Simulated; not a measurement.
# 2H-WSSe bilayer (2H stacking) in a perpendicular field

Wanted: the out-of-plane response of the 2H-WSSe bilayer (2H stacking). A positive field points along +c.

Calculated with an electronic-structure code; plane-wave DFT, PBE-D3(BJ), built-in PAW.

This is a report of a sequence of runs, with most program output left out.

**1. Set-up**

The cell holds 6 atoms: 2 Se, 2 W and 2 S. Its edges and angles: a = 3.250 Å, b = 3.250 Å, c = 51.560 Å, α = 90.0°, β = 90.0°, γ = 120.0°. Regions: layer 1: 2H-WSSe, 3 atoms (1 Se, 1 W and 1 S); layer 2: 2H-WSSe, 3 atoms (1 Se, 1 W and 1 S). Vacuum lies along c.

**2. Relaxation**

The starting cell is a guess, so the in-plane lattice and the atoms are relaxed first, with the slab cut off from its images along the normal.

Contents of input.yaml:

```yaml
crystal:
  lattice:
    - [3.25, 0.0, 0.0]
    - [-1.625, 2.8145825623, 0.0]
    - [0.0, 0.0, 51.5596256159]
  atoms:
    - { symbol: Se, position: [0.3333333333, 0.6666666667, 0.400507175] }
    - { symbol: W, position: [0.0, 0.0, 0.4375656275] }
    - { symbol: S, position: [0.3333333333, 0.6666666667, 0.4704225936] }
    - { symbol: Se, position: [0.0, 0.0, 0.5295774064] }
    - { symbol: W, position: [0.3333333333, 0.6666666667, 0.5666358588] }
    - { symbol: S, position: [0.0, 0.0, 0.599492825] }
  periodic: [true, true, false]
kpoints:
  mp_grid: { grid: [12, 12, 1] }
hamiltonian:
  xc: pbe
  dispersion: d3bj
scf:
  occupations: { method: fermi_dirac, width: 0.05 }
  convergence: { dr2_threshold: 1.0e-09 }
relax:
  f_tol: 0.004
  max_steps: 90
  cell: {}
output:
  write_potential: true
  write_density: true
  volumetric_format: npy
```

Run with:

```console
$ dft run input.yaml --threads 4 --pin off --max-ram 8192MiB --backend cpu --events-out ev --progress --plain --runs-dir out
```

Run time: 3.8 min. Hardware: 4 threads of Intel Xeon at 2.50GHz (Skylake/Cascade Lake), shared host; peak memory 1 GiB.

The steps of the relaxation:

```tsv
step	energy less that of the first step (eV)	largest force component (eV/Å)	volume (Å³)
1	0.0000	2.7061	471.64
2	-1.0139	0.9361	464.99
3	-1.0722	0.0710	461.48
4	-1.0718	0.0402	462.75
5	-1.0737	0.0049	462.29
6	-1.0737	0.0030	462.47
7*	-1.0733	0.0029	462.47
```

Relaxation steps marked * repeat the geometry before them on a plane-wave basis chosen anew for their cell, so energy and pressure can jump there. Relaxation step 4 was tried and not accepted.

Forces are held to the 6 operations that the run works with; a distortion that breaks them can't arise in this run.

```tsv
cell as run	before	after	change
a (Å)	3.250	3.218	-1.0 %
b (Å)	3.250	3.218	-1.0 %
```

The atoms that moved most (Å, along periodic axes as changes of fractional coordinates times the final cell, across vacuum about the mean position):

```tsv
atom	dx	dy	dz	length
Se1	0.000	0.000	0.386	0.386
S6	0.000	0.000	-0.372	0.372
W5	0.000	0.000	-0.222	0.222
W2	0.000	0.000	0.194	0.194
S3	0.000	0.000	0.042	0.042
Se4	0.000	0.000	-0.029	0.029
```

Final coordinates:

```xyz
6
Lattice="3.2183 0.0000 0.0000 -1.6091 2.7871 0.0000 0.0000 0.0000 51.5596" Properties=species:S:1:pos:R:3
Se    0.0000    1.8581   21.0363
W     0.0000    0.0000   22.7550
S     0.0000    1.8581   24.2967
Se    0.0000    0.0000   27.2761
W     0.0000    1.8581   28.9940
S     0.0000    0.0000   30.5374
```

The lattice constant a goes from 3.250 to 3.218 Å.

**3. Atoms held, field 0, start network**

A sawtooth potential applies the field, turning back in the middle of the vacuum. With the dipole correction the typed value is the field outside the slab. The induced dipole is small, so the SCF threshold is tight.

The cell differs from the one that the last finished run ended in (c 51.560 → 27.501 Å).

Contents of input.yaml:

```yaml
crystal:
  lattice:
    - [3.2182606186, 0.0, 0.0]
    - [-1.6091303093, 2.7870954517, 0.0]
    - [0.0, 0.0, 27.5011814111]
  atoms:
    - { symbol: Se, position: [0.3333333333, 0.6666666667, 0.3272586681] }
    - { symbol: W, position: [0.0, 0.0, 0.389756415] }
    - { symbol: S, position: [0.3333333333, 0.6666666667, 0.4458145233] }
    - { symbol: Se, position: [0.0, 0.0, 0.5541516389] }
    - { symbol: W, position: [0.3333333333, 0.6666666667, 0.6166192526] }
    - { symbol: S, position: [0.0, 0.0, 0.6727413319] }
kpoints:
  mp_grid: { grid: [18, 18, 1] }
  band_path:
    path: [[0, 0, 0], [0.5, 0, 0], [0.33333333, 0.33333333, 0], [0, 0, 0]]
    npoints: 16
hamiltonian:
  xc: pbe
  dispersion: d3bj
scf:
  occupations: { method: fermi_dirac, width: 0.02585 }
  convergence: { dr2_threshold: 1.0e-10 }
efield:
  axis: 3
  dipole_correction: true
  ramp_position: 0.97
  ramp_width: 0.06
  amplitude: 0
output:
  dos: { projected: true, e_range: [-6, 5] }
  write_potential: true
  write_density: true
  volumetric_format: npy
  elf: true
```

Elapsed: 47 s, on 4 threads; peak memory 0.86 GiB.

This step gave:

- gap on the k-mesh: 1.009 eV
- dipole along the normal: -0.06866 e·Å
- gap along the path: 1.009 eV
- smallest direct gap along the path: 1.188 eV
- step between the vacuum levels: 1.385 eV
- ionisation energy, upper face: 5.674 eV
- electron affinity, upper face: 4.665 eV
- ionisation energy, lower face: 4.289 eV
- gap, the smaller of path and mesh: 1.009 eV

Running mean over a fixed 2.7 Å (it still follows the layers) of the planar mean; the ramp of the sawtooth is left out. The electron's electrostatic potential energy less the Fermi level by z:

```tsv
z (Å)	electron's electrostatic potential energy less the Fermi level (eV)
4	3.80
5	3.80
6	3.75
7	2.77
8	-0.812
9	-5.34
10	-10.8
11	-11.6
12	-8.40
13	-2.40
14	-0.864
15	-3.36
16	-9.49
17	-10.8
18	-9.40
19	-2.36
20	2.48
21	5.02
22	5.18
23	5.19
24	5.19
```

The density of states has structure finer than the step of the table below, so its rows give means over 0.25 eV, whole bins alone (the curve runs from -6 to 2.3 eV). Peaks (eV: height): -5.450: 10.2, -4.810: 24.9, -4.540: 9.51, -2.800: 14.4, 1.940: 9.80, 2.110: 11.4, 2.240: 13.1.

Table of density of states by energy, zero at the Fermi level of the run, which the smearing sets inside the gap; means over each step:

```tsv
energy (eV)	density of states (states/eV a cell)
-5.75	4.42
-5.50	3.86
-5.25	2.64
-5.00	4.92
-4.75	6.42
-4.50	5.75
-4.25	3.22
-4.00	5.35
-3.75	5.05
-3.50	4.20
-3.25	5.25
-3.00	4.83
-2.75	6.57
-2.50	5.35
-2.25	4.16
-2.00	5.30
-1.75	3.52
-1.50	2.83
-1.25	4.18
-1.00	1.85
-0.75	1.03
-0.50	0.223
-0.25	0
0.00	0
0.25	0
0.50	0.496
0.75	2.58
1.00	2.46
1.25	4.03
1.50	6.78
1.75	5.60
2.00	7.08
```

Projected DOS per atom over height of the atomic layer and energy from the Fermi level. Layers: Se W S Se W S from below.

Values in states/eV, 22 rows by 6 columns, each cell a mean:
```
0.46 1.51 0.52 0.79 2.95 0.79
0.51 2.48 0.67 0.34 1.27 0.22
0.73 2.56 0.50 0.35 0.91 0.16
0.54 1.53 0.24 0.04 0.09 0.01
0.27 0.65 0.13 0.03 0.07 0.01
0.00 0.00 0.00 0.00 0.00 0.00
0.00 0.00 0.00 0.00 0.00 0.00
0.00 0.02 0.02 0.05 0.26 0.05
0.00 0.02 0.01 0.19 1.05 0.27
0.05 0.47 0.18 0.50 1.69 0.73
0.29 1.19 0.38 0.34 0.51 0.30
0.38 1.37 0.50 1.20 0.86 0.62
0.73 0.67 0.41 1.23 0.78 0.99
1.22 0.95 0.62 1.12 0.60 0.92
1.30 0.73 1.06 0.47 0.87 0.77
0.74 0.56 0.75 0.50 0.81 0.72
0.59 0.84 0.82 0.97 1.05 1.33
0.61 0.98 0.93 0.38 0.45 0.52
0.82 0.76 0.93 0.81 0.99 1.21
0.56 0.54 0.61 0.75 0.64 0.77
0.86 0.91 0.92 0.38 0.32 0.41
0.81 0.71 0.94 0.83 0.85 0.91
```
Columns: height of the atomic layer (Å) from 9 to 18.5 (not evenly spaced); rows upwards: energy from the Fermi level (eV) from -5.96 to 2.23.

Electronic bands along the path, in eV, zero at the Fermi level of the run, which the smearing sets inside the gap:

```tsv
point	band 33	band 34	band 35	band 36	band 37	band 38	band 39	band 40
Γ	-1.79	-1.79	-1.18	-0.48	1.73	1.73	2.00	2.00
halfway	-2.33	-2.13	-2.01	-1.42	0.81	1.31	1.51	1.97
M	-2.19	-2.18	-1.53	-1.51	1.53	1.79	2.18	2.48
halfway	-3.24	-2.76	-1.60	-0.94	1.20	1.84	2.10	2.25
K	-3.47	-2.95	-1.24	-0.59	0.60	1.25	1.67	2.56
halfway	-2.60	-2.01	-1.94	-1.29	0.52	1.22	1.40	1.86
Γ	-1.79	-1.79	-1.18	-0.48	1.73	1.73	2.00	2.00
```

Electrostatic potential energy in the ca plane at fractional y = 0.667, with atoms of Se and S and W within 0.2 Å of it. With pseudopotentials it is smooth inside the atoms' cores, unlike the true potential.

Ten even steps from '0' (-41 eV) to '9' (8 eV), each cell a mean:
```
99999999999999999999988655789999999876788888
99999999999999999999988655789999999876788888
99999999999999999987778777788889999988887667
99999999999999999855557888863358999999873102
99999999999999999756755888721216999999850000
99999999999999999657755888721216999999850000
99999999999999999855546888852247999999862001
99999999999999999986678777787789999988887556
```
Columns run along c (16.0 Å, from fractional 0.07 to 0.65 of the cell; values clipped at the 3rd and 97th percentile), rows up along a (3.2 Å). Atoms in or near the plane, at fractional coordinates: Se at (0.33, 0.33), S at (0.45, 0.33), W at (0.62, 0.33).

ELF in the ca plane at fractional y = 0.667, with atoms of Se and S and W within 0.2 Å of it. It is the smooth field of the valence electrons, not physical close to the nuclei.

Ten even steps from '0' (0.00) to '9' (0.93), each cell a mean:
```
00000000000000000123332233123321015777764334
00000000000000000112331233122210015777764334
00000000000000024567764222357764103566642222
00000000000001368887777422588898500234424664
00000000000002579985356423673389810012236547
00000000000002579984256423662289810012237437
00000000000001368987677422687799600134425665
00000000000000125777775322368876202566642332
```
Columns run along c (16.0 Å, from fractional 0.07 to 0.65 of the cell), rows up along a (3.2 Å). Atoms in or near the plane, at fractional coordinates: Se at (0.33, 0.33), S at (0.45, 0.33), W at (0.62, 0.33).

Valence density in the ca plane at fractional y = 0.667, with atoms of Se and S and W within 0.2 Å of it. It is the smooth field of the valence electrons, not physical close to the nuclei.

Ten steps, logarithmic in the rise over the least value, from '0' (0 e/Å³) to '9' (25 e/Å³), each cell a mean:
```
00000000000000000001111232211100000122221111
00000000000000000001111232211100000122221111
00000000000000000012222222222211000112222222
00000000000000000135532111233332000011124554
00000000000000001258963211233232100001135666
00000000000000001259973211232233100001135666
00000000000000000235642111233332100011124554
00000000000000000112222222222211000112222332
```
Columns run along c (16.0 Å, from fractional 0.07 to 0.65 of the cell), rows up along a (3.2 Å). Atoms in or near the plane, at fractional coordinates: Se at (0.33, 0.33), S at (0.45, 0.33), W at (0.62, 0.33).

The gap is 1.01 eV, with the valence edge 5.67 eV and the conduction edge 4.66 eV under the upper vacuum level. Spin-orbit coupling, left out in this run, matters for the bands of elements this heavy.

**4. Atoms held, field 0.05 V/Å**

input.yaml: that of step 3 with these lines changed.

```diff
@@ -28,5 +28,4 @@
   ramp_width: 0.06
-  amplitude: 0
+  amplitude: 0.05
 output:
-  dos: { projected: true, e_range: [-6, 5] }
   write_potential: true
@@ -34,2 +33 @@
   volumetric_format: npy
-  elf: true
```

Elapsed: 48 s, on 4 threads; peak memory 0.84 GiB.

The dipole is -0.0420 e·Å, 0.0267 e·Å from its value without field, and the gap 0.977 eV.

**5. Atoms held, field -0.05 V/Å**

input.yaml: that of step 4 with these lines changed.

```diff
@@ -28,3 +28,3 @@
   ramp_width: 0.06
-  amplitude: 0.05
+  amplitude: -0.05
 output:
```

Wall time 51 s (4 threads); peak memory 0.85 GiB; 3 min of CPU time.

The dipole is -0.0953 e·Å, -0.0267 e·Å from its value without field, and the gap 1.041 eV.

**6. Single point, field 0.1 V/Å**

input.yaml: that of step 5 with these lines changed.

```diff
@@ -26,5 +26,5 @@
   dipole_correction: true
-  ramp_position: 0.97
-  ramp_width: 0.06
-  amplitude: -0.05
+  ramp_position: 0.9545
+  ramp_width: 0.0855
+  amplitude: 0.1
 output:
```

It took 49 s on 4 threads; peak memory 0.84 GiB; 3 min of CPU time.

The dipole is -0.0153 e·Å, 0.0534 e·Å from its value without field, and the gap 0.943 eV.

**7. Single point, field -0.1 V/Å**

input.yaml: that of step 6 with these lines changed.

```diff
@@ -28,3 +28,3 @@
   ramp_width: 0.0855
-  amplitude: 0.1
+  amplitude: -0.1
 output:
```

Elapsed: 51 s, on 4 threads; peak memory 0.84 GiB.

The dipole is -0.122 e·Å, -0.0533 e·Å from its value without field, and the gap 1.071 eV.

**8. Atoms held, field 0.2 V/Å**

input.yaml: that of step 7 with these lines changed.

```diff
@@ -28,3 +28,3 @@
   ramp_width: 0.0855
-  amplitude: -0.1
+  amplitude: 0.2
 output:
```

Elapsed: 49 s, on 4 threads; peak memory 0.83 GiB.

The dipole is 0.0381 e·Å, 0.107 e·Å from its value without field, and the gap 0.872 eV.

**9. Atoms held, field -0.2 V/Å**

input.yaml: that of step 8 with these lines changed.

```diff
@@ -28,3 +28,3 @@
   ramp_width: 0.0855
-  amplitude: 0.2
+  amplitude: -0.2
 output:
```

Elapsed: 48 s, on 4 threads; peak memory 0.83 GiB; 2.8 min of CPU time.

The dipole is -0.175 e·Å, -0.107 e·Å from its value without field, and the gap 1.125 eV.

**10. Atoms held, field 0.3 V/Å**

input.yaml: that of step 9 with these lines changed.

```diff
@@ -26,5 +26,5 @@
   dipole_correction: true
-  ramp_position: 0.9545
-  ramp_width: 0.0855
-  amplitude: -0.2
+  ramp_position: 0.9519
+  ramp_width: 0.0907
+  amplitude: 0.3
 output:
```

The job ended after 48 s (4 threads; peak memory 0.84 GiB; 2.8 min of CPU time).

The dipole is 0.0916 e·Å, 0.160 e·Å from its value without field, and the gap 0.798 eV.

**11. Atoms held, field -0.3 V/Å**

input.yaml: that of step 10 with these lines changed.

```diff
@@ -28,3 +28,3 @@
   ramp_width: 0.0907
-  amplitude: 0.3
+  amplitude: -0.3
 output:
```

The job ended after 49 s (4 threads; peak memory 0.84 GiB; 2.9 min of CPU time).

The dipole is -0.229 e·Å, -0.160 e·Å from its value without field, and the gap 1.172 eV.

**12. Atoms held, field 0.4 V/Å**

input.yaml: that of step 11 with these lines changed.

```diff
@@ -26,5 +26,5 @@
   dipole_correction: true
-  ramp_position: 0.9519
-  ramp_width: 0.0907
-  amplitude: -0.3
+  ramp_position: 0.9182
+  ramp_width: 0.1582
+  amplitude: 0.4
 output:
```

It took 51 s on 4 threads; peak memory 0.85 GiB; 3.1 min of CPU time.

The dipole is 0.145 e·Å, 0.214 e·Å from its value without field, and the gap 0.722 eV.

**13. Single point, field -0.4 V/Å**

input.yaml: that of step 12 with these lines changed.

```diff
@@ -28,3 +28,3 @@
   ramp_width: 0.1582
-  amplitude: 0.4
+  amplitude: -0.4
 output:
```

Elapsed: 50 s, on 4 threads; peak memory 0.84 GiB; 2.9 min of CPU time.

The dipole is -0.282 e·Å, -0.213 e·Å from its value without field, and the gap 1.211 eV.

**14. Response, atoms held**

This step: plane-wave DFT, PBE-D3(BJ), built-in PAW; response to a field along the normal, atoms held.

The dipoles give the slope, and the difference of two potentials shows where the field is screened.

This step gave:

```
equivalent conductor thickness p/(ε₀AE) : 10.76 Å
distance between the outer atoms        : 9.501 Å
```

The dipole of the cell by applied field:

```tsv
applied field (V/Å)	dipole of the cell (e·Å)
-0.400	-0.282
-0.300	-0.229
-0.200	-0.175
-0.100	-0.122
-0.050	-0.0953
0.000	-0.0687
0.050	-0.0420
0.100	-0.0153
0.200	0.0381
0.300	0.0916
0.400	0.145
```

Local field over the applied field, running mean. From the potentials at -0.05 and 0.05 V/Å; running mean over 2.8 Å. Table of local field over applied field by z:

```tsv
z (Å)	local field over applied field
4.5	0.998
5.0	0.994
5.5	0.982
6.0	0.953
6.5	0.884
7.0	0.764
7.5	0.612
8.0	0.448
8.5	0.287
9.0	0.159
9.5	0.0815
10.0	0.0477
10.5	0.0354
11.0	0.0437
11.5	0.0688
12.0	0.113
12.5	0.176
13.0	0.229
13.5	0.252
14.0	0.248
14.5	0.213
15.0	0.151
15.5	0.0910
16.0	0.0551
16.5	0.0390
17.0	0.0392
17.5	0.0609
18.0	0.106
18.5	0.198
19.0	0.336
19.5	0.497
20.0	0.657
20.5	0.803
21.0	0.910
21.5	0.965
22.0	0.987
22.5	0.996
23.0	0.999
```

Electrons, planar mean, per unit field. The induced electron density by z:

```tsv
z (Å)	induced electron density (e/Å³ per V/Å)
4.5	7.1e-6
5.0	2.2e-5
5.5	6.6e-5
6.0	1.9e-4
6.5	5.1e-4
7.0	0.00127
7.5	0.00269
8.0	0.00355
8.5	0.00154
9.0	8.3e-4
9.5	4.6e-4
10.0	-7.9e-4
10.5	-1.6e-5
11.0	3.2e-4
11.5	1.4e-4
12.0	-7.1e-4
12.5	-8.9e-4
13.0	-0.00205
13.5	-8.4e-4
14.0	0.00143
14.5	0.00183
15.0	8.7e-4
15.5	5.8e-4
16.0	-2.9e-4
16.5	-4.3e-4
17.0	1.3e-4
17.5	3.9e-4
18.0	-3.8e-4
18.5	-9.4e-4
19.0	-0.00208
19.5	-0.00360
20.0	-0.00229
20.5	-9.8e-4
21.0	-3.7e-4
21.5	-1.3e-4
22.0	-4.5e-5
22.5	-1.5e-5
23.0	-4.7e-6
```

The smaller of the gaps on the path and on the k-mesh, counted as 0 under 0.03 eV. Gap against applied field:

```tsv
applied field (V/Å)	gap (eV)
-0.400	1.21
-0.300	1.17
-0.200	1.13
-0.100	1.07
-0.050	1.04
0.000	1.01
0.050	0.977
0.100	0.943
0.200	0.872
0.300	0.798
0.400	0.722
```

By hand: between -0.05 and 0.05 V/Å the dipole changes by 0.05335 e·Å, a slope of 0.5335 e·Å²/V. A perfect conductor of thickness t has p = ε₀AEt, so t = 180.95 × 0.5335 / 8.970 = 10.76 Å (e/ε₀ = 180.95 V·Å, A in Å²).

The induced dipole is that of a conductor 10.76 Å thick.

**15. Results**

```yaml
gap_without_field: 1.01 eV
ionisation_energy_upper_face: 5.67 eV
electron_affinity_upper_face: 4.66 eV
step_between_the_vacuum_levels: 1.39 eV
equivalent_conductor_thickness_atoms_held: 10.8 Å
```

In words: The induced dipole equals that of a perfect conductor 10.76 Å thick, while the outer atoms lie 9.50 Å apart; an out-of-plane ε follows only once a thickness t is chosen, by 1 − 1/ε = 10.76 Å / t. The two faces differ: the vacuum level above lies 1.39 eV higher than the one below. The gap goes from 1.01 eV to 1.21 eV at -0.4 V/Å. With the field reversed the gap is 0.72 eV at 0.4 V/Å. Semilocal functionals give gaps that are too small, and excitons are not included. Spin-orbit coupling is left out, which matters for the bands of elements this heavy.

[Logs are printed without paths, hosts, clocks, repeated set-up lines and the standing remarks that a program may print on its own settings, such as how far it seeks lower states.]

[Hosts, paths, dates, database ids (printed as entryN), source tags and the programs' standing remarks are cut or masked in the printed files.]

[Maps of the electrostatic potential energy from the program leave out the sawtooth potential of an applied field or a dipole correction, so their vacuum need not be flat; planar profiles and work functions include it.]

[The density of states shown here was stored with 400 of the rows of the run's finer table, so its peaks can read low, often by over a quarter, or be missed, and its means over a window can be off by a tenth or more.]
